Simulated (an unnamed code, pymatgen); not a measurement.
# CuNi3As, a series: Cu on site 2 exchanged with Ni on site 3

```cif
data_sample
_cell_length_a 4.22680
_cell_length_b 4.22680
_cell_length_c 4.22680
_cell_angle_alpha 90.0000
_cell_angle_beta 90.0000
_cell_angle_gamma 90.0000
_space_group_name_H-M_alt 'Pm-3m'
_space_group_IT_number 221
loop_
_space_group_symop_operation_xyz
  'x,y,z'
  '-x,-y,-z'
  '-y,x,z'
  'y,-x,-z'
  '-x,-y,z'
  'x,y,-z'
  'y,-x,z'
  '-y,x,-z'
  'x,-y,-z'
  '-x,y,z'
  '-y,-x,-z'
  'y,x,z'
  '-x,y,-z'
  'x,-y,z'
  'y,x,-z'
  '-y,-x,z'
  'z,x,y'
  '-z,-x,-y'
  'z,-y,x'
  '-z,y,-x'
  'z,-x,-y'
  '-z,x,y'
  'z,y,-x'
  '-z,-y,x'
  '-z,x,-y'
  'z,-x,y'
  '-z,-y,-x'
  'z,y,x'
  '-z,-x,y'
  'z,x,-y'
  '-z,y,x'
  'z,-y,-x'
  'y,z,x'
  '-y,-z,-x'
  'x,z,-y'
  '-x,-z,y'
  '-y,z,-x'
  'y,-z,x'
  '-x,z,y'
  'x,-z,-y'
  '-y,-z,x'
  'y,z,-x'
  '-x,-z,-y'
  'x,z,y'
  'y,-z,-x'
  '-y,z,x'
  'x,-z,y'
  '-x,z,-y'
loop_
_atom_site_label
_atom_site_type_symbol
_atom_site_fract_x
_atom_site_fract_y
_atom_site_fract_z
_atom_site_occupancy
  As1 As 0.500000 0.500000 0.500000 1
  Cu1 Cu 0.000000 0.000000 0.000000 1
  Ni1 Ni 0.500000 0.000000 0.500000 1
```

The structure is made up (other elements in a known structure type) and was relaxed with DFT (PBEsol) in that symmetry; it need not be stable.

The pattern is calculated, not measured: kinematic powder X-ray diffraction, neutral independent atoms without anomalous dispersion, Lorentz-polarisation factor of an unpolarised beam without monochromator (pymatgen; isotropic B of 0.3 Å² (As), 0.3 Å² (Cu) and 0.27 Å² (Ni)).

Radiation: Mo Kα (mean) X-rays, λ = 0.71073 Å; lines of intensity 0.1 or more. Sites are counted in the order of the table. The series: Cu on site 2 exchanged with Ni on site 3. At x = 0.4 the mixed sites hold 0.6 Cu, 0.4 Ni (multiplicity 1); 0.8667 Ni, 0.1333 Cu (multiplicity 3), and the other members scale with x.

The cell is held, so positions stay and only intensities move (strongest line of each pattern = 100). Lines of equal d are named together, the strongest family first.

| 2θ (°) | hkl | x = 0 | 0.05 | 0.15 | 0.3 | 0.4 |
| --- | --- | --- | --- | --- | --- | --- |
| 9.65 | 100 | 28.3 | 28.5 | 28.8 | 29.4 | 29.7 |
| 13.66 | 110 | 28.9 | 28.8 | 28.4 | 27.9 | 27.5 |
| 16.75 | 111 | 60.4 | 60.4 | 60.4 | 60.4 | 60.4 |
| 19.36 | 200 | 100.0 | 100.0 | 100.0 | 100.0 | 100.0 |
| 21.67 | 210 | 13.4 | 13.5 | 13.7 | 14.0 | 14.2 |
| 23.77 | 211 | 12.5 | 12.4 | 12.2 | 12.0 | 11.8 |
| 27.51 | 220 | 66.7 | 66.7 | 66.7 | 66.7 | 66.7 |
| 29.22 | 221+300 | 6.7 | 6.8 | 6.9 | 7.0 | 7.1 |
| 30.84 | 310 | 5.4 | 5.4 | 5.3 | 5.2 | 5.2 |
| 32.38 | 311 | 21.0 | 21.0 | 21.0 | 21.0 | 21.0 |
| 33.87 | 222 | 21.4 | 21.4 | 21.4 | 21.4 | 21.4 |
| 35.29 | 320 | 2.9 | 2.9 | 2.9 | 3.0 | 3.0 |
| 36.67 | 321 | 5.9 | 5.9 | 5.8 | 5.7 | 5.7 |
| 39.30 | 400 | 9.0 | 9.0 | 9.0 | 9.0 | 9.0 |
| 40.56 | 410+322 | 3.4 | 3.5 | 3.5 | 3.5 | 3.6 |
| 41.80 | 411+330 | 2.7 | 2.7 | 2.6 | 2.6 | 2.6 |
| 43.00 | 331 | 6.5 | 6.5 | 6.5 | 6.5 | 6.5 |
| 44.17 | 420 | 22.1 | 22.1 | 22.1 | 22.1 | 22.1 |
| 45.32 | 421 | 2.2 | 2.2 | 2.2 | 2.3 | 2.3 |
| 46.45 | 332 | 1.1 | 1.1 | 1.1 | 1.1 | 1.1 |
| 48.65 | 422 | 14.3 | 14.3 | 14.3 | 14.3 | 14.3 |
| 49.72 | 430+500 | 0.9 | 0.9 | 0.9 | 0.9 | 0.9 |
| 50.77 | 431+510 | 2.3 | 2.3 | 2.3 | 2.2 | 2.2 |
| 51.81 | 511+333 | 3.7 | 3.7 | 3.7 | 3.7 | 3.7 |
| 53.84 | 432+520 | 1.5 | 1.5 | 1.6 | 1.6 | 1.6 |
| 54.84 | 521 | 1.1 | 1.1 | 1.1 | 1.0 | 1.0 |
| 56.80 | 440 | 3.5 | 3.5 | 3.5 | 3.5 | 3.5 |
| 57.76 | 522+441 | 0.7 | 0.7 | 0.7 | 0.8 | 0.8 |
| 58.71 | 433+530 | 0.8 | 0.8 | 0.8 | 0.8 | 0.7 |
| 59.66 | 531 | 2.9 | 2.9 | 2.9 | 2.9 | 2.9 |
| 60.59 | 442+600 | 6.5 | 6.5 | 6.5 | 6.5 | 6.5 |
| 61.52 | 610 | 0.3 | 0.3 | 0.3 | 0.3 | 0.3 |
| 62.43 | 532+611 | 0.8 | 0.8 | 0.8 | 0.8 | 0.8 |
| 64.25 | 620 | 4.0 | 4.0 | 4.0 | 4.0 | 4.0 |

Among lines that reach an intensity of 2 and stay in both lists, at x = 0.4 210 rises most in proportion (13.4 to 14.2) and 110 falls most (28.9 to 27.5). Each list is scaled to its own strongest line, so a change of that line moves all others; ratios of lines are what counts. These lines move by under 10 %, so this radiation hardly sees the change.

The contrast between Cu and Ni is 1 electrons for X-rays and 2.58 fm for neutrons (7.718 and 10.3 fm).

The same ends with neutrons of λ = 1.909 Å (no thermal factor), 2θ from 0° to 120°, the lines of either list (24 at most); a dash means under 0.1:

```
2θ (°)      hkl  x = 0    0.4
 26.10      100   13.0    9.4
 37.25      110    2.5    4.6
 46.05      111   74.7   74.7
 53.70      200   86.2   86.2
 60.66      210   11.7    8.5
 67.17      211    1.9    3.5
 79.39      220  100.0  100.0
 85.29  221+300    9.6    6.9
 91.14      310    1.4    2.5
 97.00      311   84.9   84.9
102.94      222   54.9   54.9
109.02      320    6.7    4.8
115.33      321    2.6    4.7
```

Wall times in the study that this comes from, which may hold more runs than are used here (CuNi3As), all on 4 threads of Intel Xeon Platinum 8559C (Emerald Rapids), shared host:

| program | run | level | atoms | k-mesh | cutoff | runs | wall time |
| --- | --- | --- | --- | --- | --- | --- | --- |
| pymatgen | X-ray powder pattern | – | – | – | – | 4 | 1.1 s each |
| pymatgen | neutron powder pattern | – | – | – | – | 2 | 1.1 s each |
| unnamed code | cell relaxation | PBEsol, spin-polarised | 5 | 7×7×7 | 420 eV | 1 | 19 s |

[Logs are printed without paths, hosts, clocks, repeated set-up lines and the standing remarks that a program may print on its own settings, such as how far it seeks lower states.]

[A formula made up here can match a known compound.]
